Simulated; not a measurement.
# Cd (P6_3/mmc): electron–phonon coupling and resistivity, part 2 of 3

How good a conductor is Cd (P6_3/mmc) when only phonons scatter, and how much computing does the answer need?

DFT PBE, scalar-relativistic, plane waves, PAW; PAW set soft_1.

So far. Step 3 (Tight relaxation): The largest force is now zero by symmetry and the largest stress component 0.0064 GPa, small enough for phonons. Step 4 (Electron–phonon run: q 3×3×1, k 9×9×4, scattering …): The run stops because a mode is imaginary on the scattering mesh, where no scattering rate is defined; denser k meshes, other smearings and, between solved wavevectors, finer q meshes show whether the instability is real. The relaxed cell has a = 2.998, c = 5.934 Å (conventional setting).

### Step 5. Electron–phonon run: q 3×3×2, k 12×12×6, scattering 18×18×8

The next rung changes the q mesh, which sets the reach of the force constants and couplings; the k mesh of the density and its response; the scattering mesh, which samples the Fermi surface.

input.yaml

```yaml
crystal:
  lattice:
    - [2.9982171966, 0.0, 0.0]
    - [-1.4991085983, 2.5965322583, 0.0]
    - [0.0, 0.0, 5.9340501968]
  atoms:
    - { symbol: Cd, position: [0.3333333333, 0.6666666667, 0.25] }
    - { symbol: Cd, position: [0.6666666667, 0.3333333333, 0.75] }
kpoints:
  mp_grid: { grid: [12, 12, 6] }
hamiltonian:
  xc: pbe
  pseudopotentials: { kind: paw, paw: { folder: soft_1 } }
scf:
  occupations: { method: methfessel_paxton, width: 0.2 }
output:
  eigenvalues: true
phonons:
  method: dfpt
  qmesh: [3, 3, 2]
  temperatures: { t_max: 1000, t_step: 50 }
  qpath:
    path:
      - [[0.0, 0.0, 0.0], [0.5, 0.0, 0.0], [0.33333333, 0.33333333, 0.0], [0.0, 0.0, 0.0], [0.0, 0.0, 0.5], [0.5, 0.0, 0.5], [0.33333333, 0.33333333, 0.5], [0.0, 0.0, 0.5]]
      - [[0.5, 0.0, 0.5], [0.5, 0.0, 0.0]]
    npoints: 6
  electrical_resistivity:
    mesh: [18, 18, 8]
    temperatures: [20.0, 50.0, 80.0, 100.0, 150.0, 200.0, 273.0, 300.0, 400.0, 500.0, 600.0, 800.0]
  superconductivity: { mesh: [18, 18, 8] }
```

Run with:

```sh
> dft run input.yaml --threads 16 --pin off --max-ram 92160MiB --backend cuda --events-out ev --progress --plain --runs-dir out --max-vram 78GiB
```

Numbers of over 12 decimals in the logs are rounded to 6 here.

Output:

```text
[...]
Crystal: 2 atoms, lattice volume = 46.196 Å³
Basis set: ecut = 420 eV, 859 PW (Γ), exchange–correlation on 48×48×80 points (8 copies of the dense FFT grid, shifted against one another)
Bands: 24, of which v1, the nominal top of the filled ones, is band 20 counted from 1 (19 counted from 0)
Symmetry: 24 space group operations
k-points: 76 of 864
[...]
SCF iter   1: F=—  HF=-16509.158155 eV  |F-HF|=—  |Δ(HF+E_count)|=         —  Δρ=2.69e-2  dr2=4.10e-1  ethr=3.10e-3  ⟨swp⟩=4.4  Hψ=6597  notcnv=0
[...]
SCF iter   2: F=—  HF=-16509.074458 eV  |F-HF|=—  |Δ(HF+E_count)|=   8.37e-2  S|Δr|=    0.00e0  Δρ=1.29e-2  dr2=8.62e-2  ethr=1.02e-3  ⟨swp⟩=2.3  Hψ=3321  notcnv=0
[...]
SCF iter   9: F=-16509.061411 eV  HF=-16509.061411 eV  |F-HF|=0.00e0  |Δ(HF+E_count)|=   1.09e-9  S|Δr|=    0.00e0  Δρ=1.07e-7  dr2=3.94e-12  ethr=1.00e-12  ⟨swp⟩=3.5  Hψ=7950  notcnv=0
SCF 1 converged in 9 iterations: F = -16509.061411 eV  dr2 = 3.94e-12
[...]
NSCF: frozen V_eff on 76 k-points, pencils in batches of 32, up to order 96
[...]
NSCF: frozen V_eff on 76 k-points
[...]
DFPT response loops at q = (0, 0, 0) (fractional): preconditioner auto → Kerker (q_TF=auto, 2.664 Å⁻¹) (partly filled bands, converged f_vac=0.000); β = 1.00, the filter's whole step (`scf.mixing.beta` (0.50) is not read by the response loops under this deck's `scf.mixing.preconditioner`; to damp them name `kerker` or `kerker_dos`, under which they read `scf.mixing.beta`, and type it under 1.00, their step now; both keys bind the ground state too); Anderson in place of MSR1; while a model of the screening serves, it and β = 1 on shorter waves in the place of filter and β
[...]
SCF iter   1: F=—  HF=-16509.158155 eV  |F-HF|=—  |Δ(HF+E_count)|=         —  Δρ=2.69e-2  dr2=4.10e-1  ethr=3.10e-3  ⟨swp⟩=4.4  Hψ=6597  notcnv=0
[...]
SCF iter   4: F=—  HF=-16509.060811 eV  |F-HF|=—  |Δ(HF+E_count)|=   1.17e-4  S|Δr|=    0.00e0  Δρ=1.28e-3  dr2=4.24e-4  ethr=2.78e-5  ⟨swp⟩=2.0  Hψ=2584  notcnv=0
[...]
SCF 2 converged in 9 iterations: F = -16509.061411 eV  dr2 = 3.91e-12
[...]
SCF converged after 9 iterations
[...]
Hall coefficient in a weak field at 50 K (a third of the trace): 1.285e-10 m³/C (as a tensor it moves by 23.1 % between the two finest meshes); by each state's relaxation time: 1.509e-10 m³/C; by a constant relaxation time: -2.125e-11 m³/C
  mean free path at 80 K (of a tensor a third of its trace): 25.2 nm by what each carries, 22.3 by the Fermi surface alone
[...]
the resistivity times a path that all electrons share, by the Fermi surface of the deck's mesh alone (a third of the trace): 1.242e-15 Ω·m²
  not converged in the mesh (λ; λ_tr; the resistivity at 20 K by 18.06 %; the resistivity at 50 K by 19.48 %; the resistivity at 80 K by 19.68 %; the resistivity at 100 K by 19.69 %; the resistivity at 150 K by 19.60 %; the resistivity at 200 K by 19.49 %; the resistivity at 273 K by 19.36 %; the resistivity at 300 K by 19.32 %; the resistivity at 400 K by 19.27 %; the resistivity at 500 K by 19.26 %; the resistivity [...]
  vibrations of 18 cells: unjudged by the run; compare a larger repeat
  the changes of the potential over all sites missed a rigid shift's by 0.00 % (the site terms' by 0.00 %)
  at the force constants' own smearing the fine mesh and the k-points of their solves give squared frequencies that differ by 52.6 % of the larger at the most, at (0.3333, 0.3333, -0.5)
--- Superconductivity: potentials and phonons of a 3×3×2 supercell ---
           mesh         λ    ħω_log (meV)  μ* declared at (meV)
        18×18×8    1.2558           2.893                4.920
          9×9×4    1.4635           2.666                4.605
  λ by the species' shares of the modes' patterns: Cd 1.2558
  with the Fermi level up to 18.3 meV (the hardest mode) off, states and modes as they are: density of states 0.2517 to 0.2529 /eV of one spin and cell, λ 1.2442 to 1.2718
  transition temperature on the deck's mesh (K), isotropic and anisotropic, restricted to the Fermi surface (FSR) and over the full bandwidth (FBW), and the last with the density of states resolved in a narrower window:
        μ*   McMillan   Allen–Dynes      iso. FSR      iso. FBW    aniso. FSR    aniso. FBW  narrow window
      0.08      3.402         3.833         3.559         3.559         3.808         3.808          3.808
      0.10      3.173         3.534         3.239         3.239         3.505         3.505          3.505
      0.12      2.946         3.249         2.938         2.939         3.222         3.222          3.222
      0.13      2.833         3.111         2.795         2.795         3.088         3.088          3.088
      0.14      2.721         2.975         2.656         2.657         2.958         2.958          2.958
      0.16      2.498         2.712         2.393         2.393         2.712         2.713          2.712
      0.20      2.064         2.214         1.916         1.917         2.270         2.271          2.271
  isotope coefficients −∂ln Tc/∂ln M under μ* = 0.13, the force constants as they are, of the isotropic transitions restricted to the Fermi surface and over the full bandwidth: Cd 0.457 and 0.457
  gaps at the Fermi level over the full bandwidth under μ* = 0.1, 0.876 K: 0.305 to 0.803 meV
[...]
not converged in the mesh (λ, the transition temperature): between neighbouring meshes, the two finest first, λ moves by 16.54 % and the anisotropic transition temperature over the full bandwidth at μ* = 0.13 by 15.02 %; converged means that the two finest part by at most 2.00 % and 5.00 %
  vibrations of 18 cells: unjudged by the run; compare a larger repeat
[...]
```

Elapsed: 29 s, on 1 × NVIDIA GB200 with 16 threads of Arm Neoverse V2, shared host; peak memory 3.8 GiB.

In the SCF lines HF is the Harris–Foulkes energy and dr2 the Hartree energy of the density residual, in eV; the loop may stop once dr2 is under the threshold and the program's other checks hold. Hψ counts applications of the Hamiltonian.

This step gave:

* zero-point energy: 0.02701 eV/cell
* share of imaginary modes in the plain interpolation between solved wavevectors: 0
* highest frequency, solved or plainly interpolated: 145 cm⁻¹
* Debye temperature (second moment): 154 K
* resistivity at 300 K: 23.09 μΩ cm, mean of the axes
* coupling constant λ: 1.256
* density of states at the Fermi level: 0.252 states/eV a spin and cell
* log mean phonon energy ħω_log: 2.893 meV
* transport coupling constant λ_tr: 0.9679, 0.9679, 1.783 (xx, yy, zz)
* Drude plasma energy: 7.532, 7.532, 7.853 eV (xx, yy, zz)
* resistivity times mean free path: 12.22, 12.22, 12.83 × 10⁻¹⁶ Ω m² (xx, yy, zz)
* second-moment phonon energy ħω₂: 4.92 meV
* coupling λ by branch: 0.75, 0.346, 0.0363, 0.0381, 0.0411, 0.0448 (branches by rank of frequency)

Phonon-limited, linearised Boltzmann equation on a 18x18x8 mesh. The resistivity by temperature; values in μΩ cm:

```tsv
temperature (K)	along x	along z
20	0.860	1.58
50	2.81	4.91
80	4.77	8.17
100	6.05	10.3
150	9.24	15.7
200	12.4	21
273	17.0	28.9
300	18.7	31.8
400	25.1	42.7
500	31.5	53.8
600	38.0	65.1
800	50.8	87.8
```

The run reports squared frequencies that differ by up to 53 % between the solve mesh and the fine mesh. By its own test the run is not converged in the mesh. λ = 1.26 and 23.1 μΩ cm at 300 K. The run's own test puts 19 % between its two finest meshes on the component of the resistivity at 300 K that moves most, so it is not converged. By the run's own test λ moves by 17 % between its two finest scattering meshes.

### Step 6. Coupling and resistivity: q 6×6×2, k 12×12×6, scattering 24×24×8

The next rung changes the q mesh, which sets the reach of the force constants and couplings; the scattering mesh, which samples the Fermi surface.

input.yaml: that of step 5 with these lines changed.

```diff
@@ -19,3 +19,3 @@
   method: dfpt
-  qmesh: [3, 3, 2]
+  qmesh: [6, 6, 2]
   temperatures: { t_max: 1000, t_step: 50 }
@@ -27,4 +27,4 @@
   electrical_resistivity:
-    mesh: [18, 18, 8]
+    mesh: [24, 24, 8]
     temperatures: [20.0, 50.0, 80.0, 100.0, 150.0, 200.0, 273.0, 300.0, 400.0, 500.0, 600.0, 800.0]
-  superconductivity: { mesh: [18, 18, 8] }
+  superconductivity: { mesh: [24, 24, 8] }
```

Output:

```text
[...]
Crystal: 2 atoms, lattice volume = 46.196 Å³
Basis set: ecut = 420 eV, 859 PW (Γ), exchange–correlation on 48×48×80 points (8 copies of the dense FFT grid, shifted against one another)
Bands: 24, of which v1, the nominal top of the filled ones, is band 20 counted from 1 (19 counted from 0)
Symmetry: 24 space group operations
k-points: 76 of 864
[...]
0.16      2.509         2.723         2.394         2.394         2.692         2.692          2.692
      0.20      2.071         2.221         1.914         1.913         2.244         2.244          2.244
[...]
not converged in the mesh (λ): between neighbouring meshes, the two finest first, λ moves by 2.38 % and the anisotropic transition temperature over the full bandwidth at μ* = 0.13 by 3.51 %; converged means that the two finest part by at most 2.00 % and 5.00 %
  vibrations of 72 cells: unjudged by the run; compare a larger repeat
[...]
[key lines of the parts left out:]
SCF converged after 9 iterations
```

The job ended after 81 s (1 × NVIDIA GB200 with 16 threads; peak memory 11 GiB; 8.7 min of CPU time).

This step gave:

- zero-point energy: 0.02683 eV/cell
- highest frequency, solved or plainly interpolated: 146.6 cm⁻¹
- resistivity at 300 K: 23.2 μΩ cm, mean of the axes
- coupling constant λ: 1.252
- density of states at the Fermi level: 0.26 states/eV a spin and cell
- log mean phonon energy ħω_log: 2.92 meV
- transport coupling constant λ_tr: 0.9889, 0.9889, 1.808 (xx, yy, zz)
- Drude plasma energy: 7.633, 7.633, 7.88 eV (xx, yy, zz)
- resistivity times mean free path: 11.91, 11.91, 12.61 × 10⁻¹⁶ Ω m² (xx, yy, zz)
- second-moment phonon energy ħω₂: 5.017 meV
- coupling λ by branch: 0.734, 0.347, 0.0408, 0.0394, 0.0438, 0.0469 (branches by rank of frequency)

Some points of the scattering mesh along the symmetry lines, up to three branches each (those of largest λ), at most 39 rows; the frequencies are those of the scattering step, which can differ from the solved and plainly interpolated ones; single rows converge slowly. Mode couplings:

```tsv
q1	q2	q3	branch	ħω (meV)	λ_q	half width (meV)
0.25	0	0	1	1.79	0.708	0.00186
0.25	0	0	4	7.2	0.0858	0.00363
0.25	0	0	6	12.73	0.0635	0.00842
0.4583	0.0833	0	1	3.51	0.23	0.00231
0.4583	0.0833	0	2	3.65	0.443	0.00482
0.4583	0.0833	0	6	17.86	0.0307	0.00801
0.2083	0.2083	0	1	1.17	1.38	0.00156
0.2083	0.2083	0	2	5.24	0.569	0.0128
0.2083	0.2083	0	6	15.45	0.0739	0.0144
0	0	0.125	1	1.06	0.157	1.43e-4
0	0	0.125	2	1.06	0.157	1.43e-4
0	0	0.125	3	1.81	1.07	0.00286
0.1667	0	0.5	3	4.98	0.155	0.00314
0.1667	0	0.5	4	4.98	0.155	0.00314
0.1667	0	0.5	5	9.47	0.0985	0.00722
0.4167	0	0.5	1	2.92	0.55	0.00384
0.4167	0	0.5	2	2.92	0.55	0.00384
0.4167	0	0.5	5	17.36	0.016	0.00393
0.3333	0.3333	0.5	1	1.64	0.863	0.00189
0.3333	0.3333	0.5	2	1.64	0.863	0.00189
0.3333	0.3333	0.5	5	14.72	0.0465	0.00824
0.0417	0.0417	0.5	3	3.86	0.151	0.00183
0.0417	0.0417	0.5	5	6.44	0.23	0.00781
0.0417	0.0417	0.5	6	6.44	0.23	0.00781
0.5	0	0	1	3.7	0.174	0.00194
0.5	0	0	2	3.81	0.369	0.00436
0.5	0	0	6	18.09	0.032	0.00856
```

The run reports squared frequencies that differ by up to 52 % between the solve mesh and the fine mesh. By its own test the run is not converged in the mesh. λ = 1.25 and 23.2 μΩ cm at 300 K, against 1.26 and 23.1 in the run with q 3×3×2, k 12×12×6, scattering 18×18×8 (-0.3 % and +0.5 %).

### Step 7. Resistivity: q 6×6×2, k 18×18×8, scattering 30×30×12

The next rung changes the k mesh of the density and its response; the scattering mesh, which samples the Fermi surface.

input.yaml: that of step 6 with these lines changed.

```diff
@@ -9,3 +9,3 @@
 kpoints:
-  mp_grid: { grid: [12, 12, 6] }
+  mp_grid: { grid: [18, 18, 8] }
 hamiltonian:
@@ -27,4 +27,4 @@
   electrical_resistivity:
-    mesh: [24, 24, 8]
+    mesh: [30, 30, 12]
     temperatures: [20.0, 50.0, 80.0, 100.0, 150.0, 200.0, 273.0, 300.0, 400.0, 500.0, 600.0, 800.0]
-  superconductivity: { mesh: [24, 24, 8] }
+  superconductivity: { mesh: [30, 30, 12] }
```

Output:

```text
[...]
Crystal: 2 atoms, lattice volume = 46.196 Å³
Basis set: ecut = 420 eV, 859 PW (Γ), exchange–correlation on 48×48×80 points (8 copies of the dense FFT grid, shifted against one another)
Bands: 24, of which v1, the nominal top of the filled ones, is band 20 counted from 1 (19 counted from 0)
Symmetry: 24 space group operations
k-points: 185 of 2592
[...]
0.12      2.624         2.831         2.534         2.534         2.798         2.797          2.797
      0.13      2.501         2.690         2.391         2.391         2.663         2.662          2.662
      0.14      2.379         2.551         2.253         2.253         2.533         2.532          2.532
      0.16      2.140         2.281         1.991         1.992         2.286         2.285          2.285
      0.20      1.683         1.777         1.525         1.526         1.845         1.846          1.845
[...]
vibrations of 72 cells: unjudged by the run; compare a larger repeat
[...]
[key lines of the parts left out:]
SCF converged after 10 iterations
```

It took 1.7 min on 1 × NVIDIA GB200 with 16 threads; peak memory 11 GiB; 13 min of CPU time.

This step gave:

* zero-point energy: 0.02664 eV/cell
* highest frequency, solved or plainly interpolated: 145.4 cm⁻¹
* Debye temperature (second moment): 153 K
* resistivity at 300 K: 19.86 μΩ cm, mean of the axes
* coupling constant λ: 1.074
* density of states at the Fermi level: 0.2435 states/eV a spin and cell
* log mean phonon energy ħω_log: 3.201 meV
* transport coupling constant λ_tr: 0.8216, 0.8216, 1.513 (xx, yy, zz)
* Drude plasma energy: 7.578, 7.578, 7.853 eV (xx, yy, zz)
* resistivity times mean free path: 12.43, 12.43, 12.61 × 10⁻¹⁶ Ω m² (xx, yy, zz)
* second-moment phonon energy ħω₂: 5.242 meV
* coupling λ by branch: 0.609, 0.312, 0.0365, 0.0332, 0.0402, 0.0439 (branches by rank of frequency)

The run reports squared frequencies that differ by up to 39 % between the solve mesh and the fine mesh. By its own test the run is not converged in the mesh. λ = 1.07 and 19.9 μΩ cm at 300 K, against 1.25 and 23.2 in the run with q 6×6×2, k 12×12×6, scattering 24×24×8 (-14.2 % and -14.4 %). N(E_F) moves by -6.3 % and the coupling-weighted phonon energy by +4.5 %; λ goes as N/ω², which would give -14.2 % if the matrix elements stayed.

### Step 8. Coupling and resistivity: q 7×7×3, k 21×21×9, scattering 42×42×16

The next rung changes the q mesh, which sets the reach of the force constants and couplings; the k mesh of the density and its response; the scattering mesh, which samples the Fermi surface.

input.yaml, the sections that differ from step 7:

```yaml
kpoints:
  mp_grid: { grid: [21, 21, 9] }
phonons:
  method: dfpt
  qmesh: [7, 7, 3]
  temperatures: { t_max: 1000, t_step: 50 }
  qpath:
    path:
      - [[0.0, 0.0, 0.0], [0.5, 0.0, 0.0], [0.33333333, 0.33333333, 0.0], [0.0, 0.0, 0.0], [0.0, 0.0, 0.5], [0.5, 0.0, 0.5], [0.33333333, 0.33333333, 0.5], [0.0, 0.0, 0.5]]
      - [[0.5, 0.0, 0.5], [0.5, 0.0, 0.0]]
    npoints: 6
  electrical_resistivity:
    mesh: [42, 42, 16]
    temperatures: [20.0, 50.0, 80.0, 100.0, 150.0, 200.0, 273.0, 300.0, 400.0, 500.0, 600.0, 800.0]
  superconductivity: { mesh: [42, 42, 16] }
# crystal, hamiltonian, scf, output: as in step 7
```

Output:

```text
[...]
Crystal: 2 atoms, lattice volume = 46.196 Å³
Basis set: ecut = 420 eV, 859 PW (Γ), exchange–correlation on 48×48×80 points (8 copies of the dense FFT grid, shifted against one another)
Bands: 24, of which v1, the nominal top of the filled ones, is band 20 counted from 1 (19 counted from 0)
Symmetry: 24 space group operations
k-points: 240 of 3969
[...]
0.12      2.620         2.831         2.533         2.533         2.795         2.795          2.795
      0.13      2.499         2.691         2.391         2.391         2.661         2.661          2.661
      0.14      2.379         2.554         2.254         2.254         2.532         2.532          2.532
      0.16      2.144         2.288         1.994         1.995         2.288         2.288          2.288
      0.20      1.692         1.789         1.532         1.533         1.852         1.853          1.852
[...]
vibrations of 147 cells: unjudged by the run; compare a larger repeat
[...]
[key lines of the parts left out:]
SCF converged after 10 iterations
```

It took 4.1 min on 1 × NVIDIA GB200 with 16 threads; peak memory 14 GiB.

Numbers from this step:

```
zero-point energy                                 : 0.02652 eV/cell
highest frequency, solved or plainly interpolated : 146.4 cm⁻¹
resistivity at 300 K                              : 20.07 μΩ cm, mean of the axes
coupling constant λ                               : 1.085
density of states at the Fermi level              : 0.245 states/eV a spin and cell
log mean phonon energy ħω_log                     : 3.145 meV
transport coupling constant λ_tr                  : 0.8363, 0.8363, 1.561 (xx, yy, zz)
Drude plasma energy                               : 7.66, 7.66, 7.84 eV (xx, yy, zz)
resistivity times mean free path                  : 12.28, 12.28, 12.61 × 10⁻¹⁶ Ω m² (xx, yy, zz)
second-moment phonon energy ħω₂                   : 5.205 meV
coupling λ by branch                              : 0.62, 0.311, 0.0379, 0.0335, 0.0405, 0.043 (branches by rank of frequency)
```

[end of part 2 of 3]

[Logs are printed without paths, hosts, clocks, repeated set-up lines and the standing remarks that a program may print on its own settings, such as how far it seeks lower states.]

[Hosts, paths, dates, database ids (printed as entryN), source tags and the programs' standing remarks are cut or masked in the printed files.]
